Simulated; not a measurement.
# λ, α²F and ρ(T) of Re2W in the C11b ordering, part 2 of 4

Each step names its level of theory.

So far. Step 2 (Rough relaxation): The largest force is now 0.0017 eV/Å and the largest stress component 0.012 GPa.

The structure was built from a prototype and need not be the compound's stable phase.

## 3. Relaxing cell and atoms

Level of this step: DFT PBEsol, scalar-relativistic, plane waves, PAW.

The structure is brought to rest under this functional.

Input file input.yaml:

```yaml
crystal:
  lattice:
    - [3.1134463612, 0.0, 0.0]
    - [0.0, 3.1134463612, 0.0]
    - [1.5567231806, 1.5567231806, 4.6438872678]
  atoms:
    - { symbol: W, position: [0.0, 0.0, 0.0] }
    - { symbol: Re, position: [0.6631660637, 0.6631660637, 0.6736678726] }
    - { symbol: Re, position: [0.3368339363, 0.3368339363, 0.3263321274] }
kpoints:
  mp_grid: { grid: [10, 10, 10] }
hamiltonian:
  xc: pbesol
scf:
  occupations: { method: gaussian, width: 0.1 }
output:
  forces: true
  stress: true
  eigenvalues: true
  write_density: true
  write_potential: true
  elf: true
  volumetric_format: npy
relax:
  adjacent_minimum: "off"
  f_tol: 0.005
  max_steps: 80
  cell: { stress_tol: 0.05 }
```

Command:

```console
dft run input.yaml --threads 4 --pin off --max-ram 8192MiB --backend cpu --events-out ev --progress --plain --runs-dir out
```

Numbers of over 12 decimals in the logs are rounded to 6 here.

The program printed:

```text
[the first part of the log is left out]
  E_paw        = -25498.015386  (= ΣΔE_a)
  E_vpaw       = -418.271142  (= ΣTr[D̂ρ^β])
  E_aug_tail   = -0.000236  (compensation charges beyond the density's cutoff)
  E_ewald      = -5442.887361
  E_core_change = 0.688315  (= ΣΔE_core)
  E_smearing   = -0.011542  (= −TS)
  E_closure    = -0.000000  (closes the sum)
  Σ components = -31730.514793   (vs F -31730.514793, Δ=0.00e0)
--- Forces (eV/Å), atoms counted from 1 ---
  atom   1  W      0.00000000    -0.00000000     0.00000000
  atom   2  Re    -0.00000000    -0.00000000     0.00029111
  atom   3  Re     0.00000000     0.00000000    -0.00029111
  max |Σ_I F_I| component: 5.42e-20 eV/Å
--- Stress (GPa, compression-positive) ---
       -0.008696      -0.000000       0.000000
       -0.000000      -0.008696      -0.000000
        0.000000      -0.000000       0.004172
  P = ⅓ Tr σ = -0.0044 GPa (-0.044 kbar)
--- Band table (eV; the first three rows and the last of 102) ---
[...]
--- Relaxed structure (5 steps of the walk, 5 accepted, 1 SCFs on fresh bases) ---
[...]
cell:  # Å, volume = 45.0500 Å³
    - [3.108970, 0, 0]
    - [0, 3.108970, 0]
    - [1.554485, 1.554485, 4.660810]
  atoms:
    - { symbol: W, position: [1.2451662267264108e-19, 1.245166226726418e-19, -2.4903324534528254e-19] }
    - { symbol: Re, position: [0.664134, 0.664134, 0.671733] }
    - { symbol: Re, position: [0.335866, 0.335866, 0.328267] }
```

Run time: 10 s. Hardware: 4 threads of Arm Neoverse V2, shared host; peak memory 0.44 GiB.

Step by step:

```csv
step,energy less that of the first step (eV),largest force component (eV/Å),pressure (GPa),volume (Å³)
1,0.0000,0.1500,0.47,45.02
2,-0.0004,0.0772,-1.06,45.17
3,-0.0017,0.0252,0.52,44.98
4,-0.0018,0.0135,-0.15,45.07
5,-0.0018,0.0003,0.00,45.05
6,-0.0019,0.0003,0.00,45.05
```

The log counts 1 steps on a newly chosen plane-wave basis, not all of them marked here; energy and pressure can jump at such steps.

```csv
"conventional cell, symmetrised",before,after,change
a (Å),3.113,3.109,-0.1 %
b (Å),3.113,3.109,-0.1 %
c (Å),9.288,9.322,+0.4 %
volume (Å³/atom),15.01,15.02,+0.1 %
```

The relaxed structure:

```xyz
3
Lattice="3.1090 0.0000 0.0000 0.0000 3.1090 0.0000 1.5545 1.5545 4.6608" Properties=species:S:1:pos:R:3 pbc="T T T"
W     0.0000    0.0000    0.0000
Re    3.1090    3.1090    3.1308
Re    1.5545    1.5545    1.5300
```

This step gave:

- pressure: -0.004407 GPa
- volume per atom: 15.02 Å³

Electrostatic potential energy in the ac plane of the conventional cell at fractional y = 0.000, with atoms of W and Re within 0.2 Å of it. With pseudopotentials it is smooth inside the atoms' cores, unlike the true potential.

Ten even steps from '_' (-50 eV) to '@' (25 eV), each cell a mean:
```
__..::==##@@@@@@@@%%**==..__
--==++##%%@@@@@@@@@@%%**++==
%%%%%%@@@@@@@@@@@@@@@@@@%%%%
@@@@@@@@@@@@@@@@@@@@@@@@@@@@
@@@@@@@@@@@@@@@@@@@@@@@@@@@@
**##%%%%@@@@@@@@@@@@@@%%####
..::--**%%@@@@@@@@@@##++--..
____..--##@@@@@@@@%%**--____
____..==##@@@@@@@@%%**--..__
----++##%%@@@@@@@@@@%%**==--
##%%%%@@@@@@@@@@@@@@@@@@%%%%
@@@@@@@@@@@@@@@@@@@@@@@@@@@@
@@@@@@@@@@@@@@@@@@@@@@@@@@@@
****##%%@@@@@@@@@@@@@@%%##**
....--++%%@@@@@@@@@@##++::..
____..--**@@@@@@@@%%**::____
____::==##@@@@@@@@%%**--..__
--==++##%%@@@@@@@@@@%%##++--
%%%%@@@@@@@@@@@@@@@@@@@@%%%%
@@@@@@@@@@@@@@@@@@@@@@@@@@@@
@@@@@@@@@@@@@@@@@@@@@@@@@@@@
****##%%@@@@@@@@@@@@@@%%##**
::::==**%%@@@@@@@@@@##++--::
____..==**%%@@@@@@%%**--..__
```
Columns run along a (3.1 Å; values clipped at the 3rd and 97th percentile), rows up along c (9.3 Å), edges of the conventional cell, whose origin can differ from the input's. Atoms in or near the plane, at fractional coordinates: W at (0.00, 0.00), Re at (0.00, 0.34), Re at (0.00, 0.66).

Valence density in the ac plane of the conventional cell at fractional y = 0.000, with atoms of W and Re within 0.2 Å of it. It is the smooth field of the valence electrons, not physical close to the nuclei.

Ten even steps from '0' (0.3 e/Å³) to '9' (6.8 e/Å³), each cell a mean:
```
77520000001367
43200000000123
00000000000000
00000000000000
00000000000000
10000000000001
66310000000246
99730000001489
99620000001379
43210000000124
00000000000000
00000000000000
00000000000000
11000000000011
76410000000256
99731000001489
98620000001379
33200000000123
00000000000000
00000000000000
00000000000000
11000000000001
65310000000245
67630000001476
```
Columns run along a (3.1 Å), rows up along c (9.3 Å), edges of the conventional cell, whose origin can differ from the input's. Atoms in or near the plane, at fractional coordinates: W at (0.00, 0.00), Re at (0.00, 0.34), Re at (0.00, 0.66).

ELF in the ac plane of the conventional cell at fractional y = 0.000, with atoms of W and Re within 0.2 Å of it. It is the smooth field of the valence electrons, not physical close to the nuclei.

Ten even steps from '0' (0.17) to '9' (0.69), each cell a mean:
```
47961023102796
77521345422367
00123555543210
22345444444432
12344443444321
22122344432111
99841133312589
58961023202897
79961134212798
77532355432467
11234444444211
33455433345543
12344443444432
33223455543223
99842245422589
58961023203897
79961123202798
76521234321356
00123444443210
23444443444432
01234444454321
22222455532122
88841134312588
03871012103872
```
Columns run along a (3.1 Å), rows up along c (9.3 Å), edges of the conventional cell, whose origin can differ from the input's. Atoms in or near the plane, at fractional coordinates: W at (0.00, 0.00), Re at (0.00, 0.34), Re at (0.00, 0.66).

The largest force is now 2.9e-4 eV/Å and the largest stress component 0.0087 GPa.

## 4. Tight relaxation

Residual forces and stress shift phonon frequencies, so the cell is relaxed again, with tight thresholds and the mesh and smearing of this input.

Input file input.yaml:

```yaml
crystal:
  lattice:
    - [3.1089701886, 0.0, 0.0]
    - [0.0, 3.1089701886, 0.0]
    - [1.5544850943, 1.5544850943, 4.6608104247]
  atoms:
    - { symbol: W, position: [0.0, 0.0, 0.0] }
    - { symbol: Re, position: [0.6641337224, 0.6641337224, 0.6717325552] }
    - { symbol: Re, position: [0.3358662776, 0.3358662776, 0.3282674448] }
kpoints:
  mp_grid: { grid: [10, 10, 10] }
hamiltonian:
  xc: pbesol
scf:
  occupations: { method: methfessel_paxton, width: 0.2 }
output:
  forces: true
  stress: true
  eigenvalues: true
relax:
  adjacent_minimum: "off"
  f_tol: 0.001
  max_steps: 60
  cell: { stress_tol: 0.01 }
```

The program printed:

```text
[the first part of the log is left out]
  E_paw        = -25498.015952  (= ΣΔE_a)
  E_vpaw       = -418.269328  (= ΣTr[D̂ρ^β])
  E_aug_tail   = -0.000236  (compensation charges beyond the density's cutoff)
  E_ewald      = -5442.880775
  E_core_change = 0.688315  (= ΣΔE_core)
  E_smearing   = 0.001512  (= −TS)
  E_closure    = 0.000000  (closes the sum)
  Σ components = -31730.508489   (vs F -31730.508489, Δ=0.00e0)
--- Forces (eV/Å), atoms counted from 1 ---
  atom   1  W      0.00000000     0.00000000     0.00000000
[...]
-0.000000       0.000086       0.000000
       -0.000000       0.000000      -0.000017
  P = ⅓ Tr σ = 0.0001 GPa (0.001 kbar)
--- Band table (eV; the first three rows and the last of 102) ---
[...]
--- Relaxed structure (5 steps of the walk, 5 accepted, 1 SCFs on fresh bases) ---
[...]
cell:  # Å, volume = 45.0496 Å³
    - [3.109330, 0, 0]
    - [0, 3.109330, 0]
    - [1.554665, 1.554665, 4.659695]
  atoms:
    - { symbol: W, position: [0, 0, 0] }
    - { symbol: Re, position: [0.663983, 0.663983, 0.672034] }
    - { symbol: Re, position: [0.336017, 0.336017, 0.327966] }
```

It took 8.7 s on 4 threads; peak memory 0.43 GiB; 32 s of CPU time.

Little changed from the start: no atom moved by 0.005 Å and no cell edge by 0.1 %.

This step gave:

```yaml
pressure: 5.16e-5 GPa
```

The largest force is now 3.4e-5 eV/Å and the largest stress component 8.6e-5 GPa, small enough for phonons.

## 5. Phonons by linear response: q 2×2×2, k 6×6×6

Before any scattering is computed, the phonons show whether the structure is a minimum.

Input file input.yaml:

```yaml
crystal:
  lattice:
    - [3.1093298243, 0.0, 0.0]
    - [0.0, 3.1093298243, 0.0]
    - [1.5546649121, 1.5546649121, 4.6596948949]
  atoms:
    - { symbol: W, position: [0.0, 0.0, 0.0] }
    - { symbol: Re, position: [0.6639827972, 0.6639827972, 0.6720344055] }
    - { symbol: Re, position: [0.3360172028, 0.3360172028, 0.3279655945] }
kpoints:
  mp_grid: { grid: [6, 6, 6] }
hamiltonian:
  xc: pbesol
scf:
  occupations: { method: methfessel_paxton, width: 0.2 }
output:
  eigenvalues: true
phonons:
  method: dfpt
  qmesh: [2, 2, 2]
  temperatures: { t_max: 1000, t_step: 50 }
  qpath:
    path:
      - [[0.0, 0.0, 0.0], [0.5, 0.5, 0.5], [0.5, 0.5, 0.75], [0.5, 0.0, 0.5], [0.0, 0.0, 0.0], [0.0, 0.0, 0.5], [0.44434187, 0.0, 0.72217093]]
      - [[0.55565813, 0.0, 0.27782907], [0.0, 0.0, 0.0]]
      - [[0.5, 0.5, 0.5], [0.55565813, 0.44434187, 0.5]]
      - [[0.44434187, 0.44434187, 0.94434187], [0.0, 0.0, 0.5]]
    npoints: 10
```

The program printed:

```text
Warning: phonons: the dynamical matrix that this run interpolates holds no multipole term above the dipole-dipole one, and a site of this crystal is no centre of inversion, so its interpolated transverse optical and acoustic branches and sound speeds can stay off near Gamma, and the density of states and the thermodynamics with them. What a run solves at a wave vector of phonons.qpoints, Gamma apart, where the deck admits one, is free of this, and under fd what a larger phonons.supercell samples
[...]
Crystal: 3 atoms, lattice volume = 45.050 Å³
Basis set: ecut = 420 eV, 891 PW (Γ), exchange–correlation on 72×72×72 points (8 copies of the dense FFT grid, shifted against one another)
Bands: 27, of which v1, the nominal top of the filled ones, is band 22 counted from 1 (21 counted from 0)
Symmetry: 16 space group operations
k-points: 30 of 216
[...]
SCF iter   1: F=—  HF=-31730.545769 eV  |F-HF|=—  |Δ(HF+E_count)|=         —  Δρ=5.48e-3  dr2=8.40e-3  ethr=1.77e-3  ⟨swp⟩=5.1  Hψ=2999  notcnv=0
[...]
SCF iter   8: F=-31730.545771 eV  HF=-31730.545771 eV  |F-HF|=1.46e-11  |Δ(HF+E_count)|=  1.82e-11  S|Δr|=    0.00e0  Δρ=4.91e-8  dr2=1.76e-12  ethr=1.00e-12  ⟨swp⟩=6.6  Hψ=3589  notcnv=0
SCF 1 converged in 8 iterations: F = -31730.545771 eV  dr2 = 1.76e-12
[...]
SCF iter   1: F=—  HF=-31730.545770 eV  |F-HF|=—  |Δ(HF+E_count)|=         —  Δρ=2.74e-7  dr2=2.69e-11  ethr=6.30e-9  ⟨swp⟩=4.1  Hψ=5737  notcnv=0
eigensolver tolerance schedule: the retry pair's looser diagonalisation over-reported the residual by 102889.50 of it (diagonalisation noise at 0.26 of the residual, at the tolerance the schedule requests for it); recorded, not acted on — ethr = c·dr2/N_el stays at c = 1.0e-1
[...]
SCF iter   2: F=-31730.545771 eV  HF=-31730.545771 eV  |F-HF|=7.28e-12  |Δ(HF+E_count)|=   8.01e-7  S|Δr|=    0.00e0  Δρ=1.35e-7  dr2=8.61e-12  ethr=1.00e-12  ⟨swp⟩=2.7  Hψ=3342  notcnv=0
SCF 2 converged in 2 iterations: F = -31730.545771 eV  dr2 = 8.61e-12
phonons: the bands overlap, so this run is a metal and interpolates without the dipole-dipole term. If the crystal is really an insulator or semiconductor, its LO-TO splitting is missing
NSCF: frozen V_eff on 30 k-points
[...]
DFPT response loops at q = (0, 0, 0) (fractional): preconditioner auto → Kerker (q_TF=auto, 2.718 Å⁻¹) (partly filled bands, converged f_vac=0.000); β = 1.00, the filter's whole step (`scf.mixing.beta` (0.50) is not read by the response loops under this deck's `scf.mixing.preconditioner`; to damp them name `kerker` or `kerker_dos`, under which they read `scf.mixing.beta`, and type it under 1.00, their step now; both keys bind the ground state too); Broyden in place of MSR1
[...]
SCF converged after 8 iterations
Stability not checked: this state was not tested for a lower state beside it, because cold or Methfessel-Paxton smearing, or corrected tetrahedra, fill the levels in a way that the test cannot read (fill_not_monotonic; see scf.lower_state_search)
Free energy (F): -31730.545771 eV
[...]
Internal energy: -31730.552630 eV  (E = F + TS)
E sigma→0 (E₀):  -31730.547486 eV
Entropy (-TS):   0.006859 eV (2.286 meV/atom)
Fermi energy:    24.149555 eV
[...]
--- Band table (eV; the first three rows and the last of 30) ---
  k-point 0: bands = [... 18 lower, 21.7984, 21.8135, 23.8139, 23.8139, 24.4872, 24.4872, 25.1791, 25.3955, ... 1 higher]
  k-point 1: bands = [... 18 lower, 21.7568, 21.9503, 23.0570, 23.0570, 24.8783, 24.9656, 25.2949, 25.6128, ... 1 higher]
  k-point 2: bands = [... 18 lower, 21.6759, 22.3511, 22.4384, 22.4384, 23.8951, 23.9096, 25.6336, 26.9105, ... 1 higher]
  k-point 29: bands = [... 18 lower, 20.6411, 22.6248, 23.7526, 25.1520, 25.5066, 25.7355, 25.8219, 26.6367, ... 1 higher]
--- Phonons (Γ-DFPT): 4 representative perturbations + reference (Σ response iterations 12) ---
  ASR residual: 5.117e-5 → 0.000e0 eV/Å²; symmetrization residual: 2.516e-5 eV/Å²
  ASR residual per site (eV/Å²): 5.12e-5 3.40e-5 3.40e-5
  Γ frequencies (cm⁻¹): 0.00 0.00 0.00 123.96 123.96 139.75 139.75 152.05 174.23
--- Phonons (arbitrary-q DFPT): 4 irreducible q on the 2×2×2 mesh ---
  q = [0.0000, 0.0000, 0.0000] (star 1, of the zone-centre solve; hermiticity 3.87e-6, symmetrization 1.17e-10): -0.00 -0.00 0.00 123.96 123.96 139.75 139.75 152.05 174.23
  q = [0.0000, 0.0000, -0.5000] (star 1, 4 solved perturbations in 152 linear systems a pass and spin channel, the states on 46 of 216 k-point pairs; hermiticity 1.25e-4, symmetrization 7.48e-5): 93.97 93.97 98.25 98.25 121.55 126.94 139.91 152.17 152.17
  q = [0.0000, -0.5000, 0.0000] (star 4, 6 solved perturbations on 68 of 216 k-point pairs; hermiticity 2.85e-6, symmetrization 6.62e-11): 49.15 85.72 111.37 116.20 119.00 137.18 162.96 179.73 202.71
[...]
sum rule: each row above includes the acoustic sum rule's correction from the zone centre's row sums; it moved no ω² by more than (0.28 cm⁻¹)²
  mesh force constants: q→R imaginary residual 1.76e-17; ASR residual 5.117e-5 → 0.000e0 eV/Å²; symmetrization residual 2.132e-14 eV/Å²
  interpolated dispersion: 94 rows × 9 modes
  density of states and harmonic sums: on the 22×22×14 q-mesh, interpolated from the force constants of a 2×2×2 supercell (no non-analytic term)
  largest difference from the sums on the solved wave vectors: F 7.76e-2 eV, S 1.10e-4 and C_V 3.23e-5 eV/K
  zero-point energy: 0.072466 eV/cell   skipped modes (ω ≤ 0): 3   left out of the sums: 4.92e-5 of the cell's modes: C_V's classical limit lies that fraction below 3 k_B per atom; for a crystal, a wire or a layer, F and S can be off by more, and a phonons.interpolated_qmesh denser along its periods is the remedy for the sampling
```

Wall time 37 s (4 threads); peak memory 0.62 GiB; 2.3 min of CPU time.

Reading the cycles: dr2 is the Hartree energy of the density residual (eV), the measure of convergence; HF is the Harris–Foulkes estimate of the energy, which meets the free energy F at convergence.

Numbers from this step:

```yaml
zero_point_energy: 0.07247 eV/cell
share_of_imaginary_modes_in_the_plain_interpolation_between_solved_wavevectors: 0
highest_frequency_solved_or_plainly_interpolated: 211.8 cm⁻¹
debye_temperature_second_moment: 253 K
```

Solved on the 2×2×2 mesh alone; all other wavevectors are interpolated. The phonon branches at the labelled points (cm⁻¹):

```csv
point,branch 1,branch 2,branch 3,branch 4,branch 5,branch 6,branch 7,branch 8,branch 9
Γ,0,0,0,124,124,140,140,152,174
halfway,61,73,98,99,147,154,170,171,182
X,67,104,121,127,152,155,170,195,212
halfway,70,94,129,132,146,159,163,199,210
P,80,80,133,140,149,149,160,206,206
halfway,78,79,111,130,131,142,178,186,202
N,49,86,111,116,119,137,163,180,203
halfway,62,81,89,106,122,132,139,172,188
Γ,0,0,0,124,124,140,140,152,174
halfway,56,56,74,117,117,136,147,147,167
M,94,94,98,98,122,127,140,152,152
halfway,66,82,103,103,127,152,152,160,169
S,41,82,113,118,126,142,157,180,201
jump to S0,41,82,113,118,126,142,157,180,201
halfway,78,86,87,95,125,132,134,176,192
Γ,0,0,0,124,124,140,140,152,174
jump to X,67,104,121,127,152,155,170,195,212
halfway,68,104,120,127,151,152,171,195,212
R,72,104,120,128,147,148,174,195,211
jump to G,72,104,120,128,147,148,174,195,211
halfway,85,94,96,107,130,132,170,173,184
M,94,94,98,98,122,127,140,152,152
```

The phonon branches as a text plot (rows in cm⁻¹; labels by their first letter):

```
    207 |        ********                      *       ***
    199 |       *  ** ** ******               * ***    ** *
    190 |        **     *      **            *     *     ***
    181 |  ******        ******  **         * ***** **   ****
    172 |**  ***  **  *** *    **  ***       *     *  ***  ***
    163 |  *** ***  **     ***   *    *    **       **       ***
    154 |** * **  **              ***  **********     **      * *
    146 | **  *    ******     *      ******* **  *      *     ***
    137 |** **      ***************** *        ** *****      * *
    128 |***      *** *****     *****  * ******  ****************
    119 | * *   ****    * ******* ** ** **    ***     ****      *
    110 |  *   * *       ******* *     *    ******   *    ***
    101 |    **** **          * *      ******     * *  ***** ****
     93 |   *    *  *          **       ***     ****     * ******
     84 |    *  *    ************         *** **   *        ****
     75 |    ***    *  ***       *    **   * *     *    *
     66 |  **  *****      *   **                  ***  *
     57 |    **                 *     *     *    *  *
     49 |  **              ***   **  *       *  *   **
     40 |                        *            **     *
     31 | **                      *  *
     22 | *                        *                  *
     13 | *                        **
      4 |*
         Γ         X P      N       Γ   M     S|S    Γ|R|G      M
```

Lowest modes at the softest wavevector of the mesh. The modes at q = (0.000, 0.500, 0.500) (shares of kinetic energy by element, %):

```csv
mode,frequency (cm⁻¹),W %,Re %
1,49.1,38,62
2,85.7,0,100
3,111.4,40,60
4,116.2,20,80
5,119.0,0,100
6,137.2,80,20
```

Displacements in mode 1 (49.1 cm⁻¹), the largest set to 1, in the home cell:
```
W1  0.00 0.19 1.00
Re2 0.00 0.86 0.30
Re3 0.00 0.86 0.30
```

Displacements in mode 6 (137.2 cm⁻¹), the largest set to 1, in the home cell:
```
W1   1.00  0.00  0.00
Re2 -0.36  0.00  0.00
Re3 -0.36  0.00  0.00
```

Among the solved wavevectors the lowest mode, translations apart, is 49.1 cm⁻¹, so these are real on this k mesh.

(Continued in part 3 of 4.)

[Logs are printed without paths, hosts, clocks, repeated set-up lines and the standing remarks that a program may print on its own settings, such as how far it seeks lower states.]

[Hosts, paths, dates, database ids (printed as entryN), source tags and the programs' standing remarks are cut or masked in the printed files.]
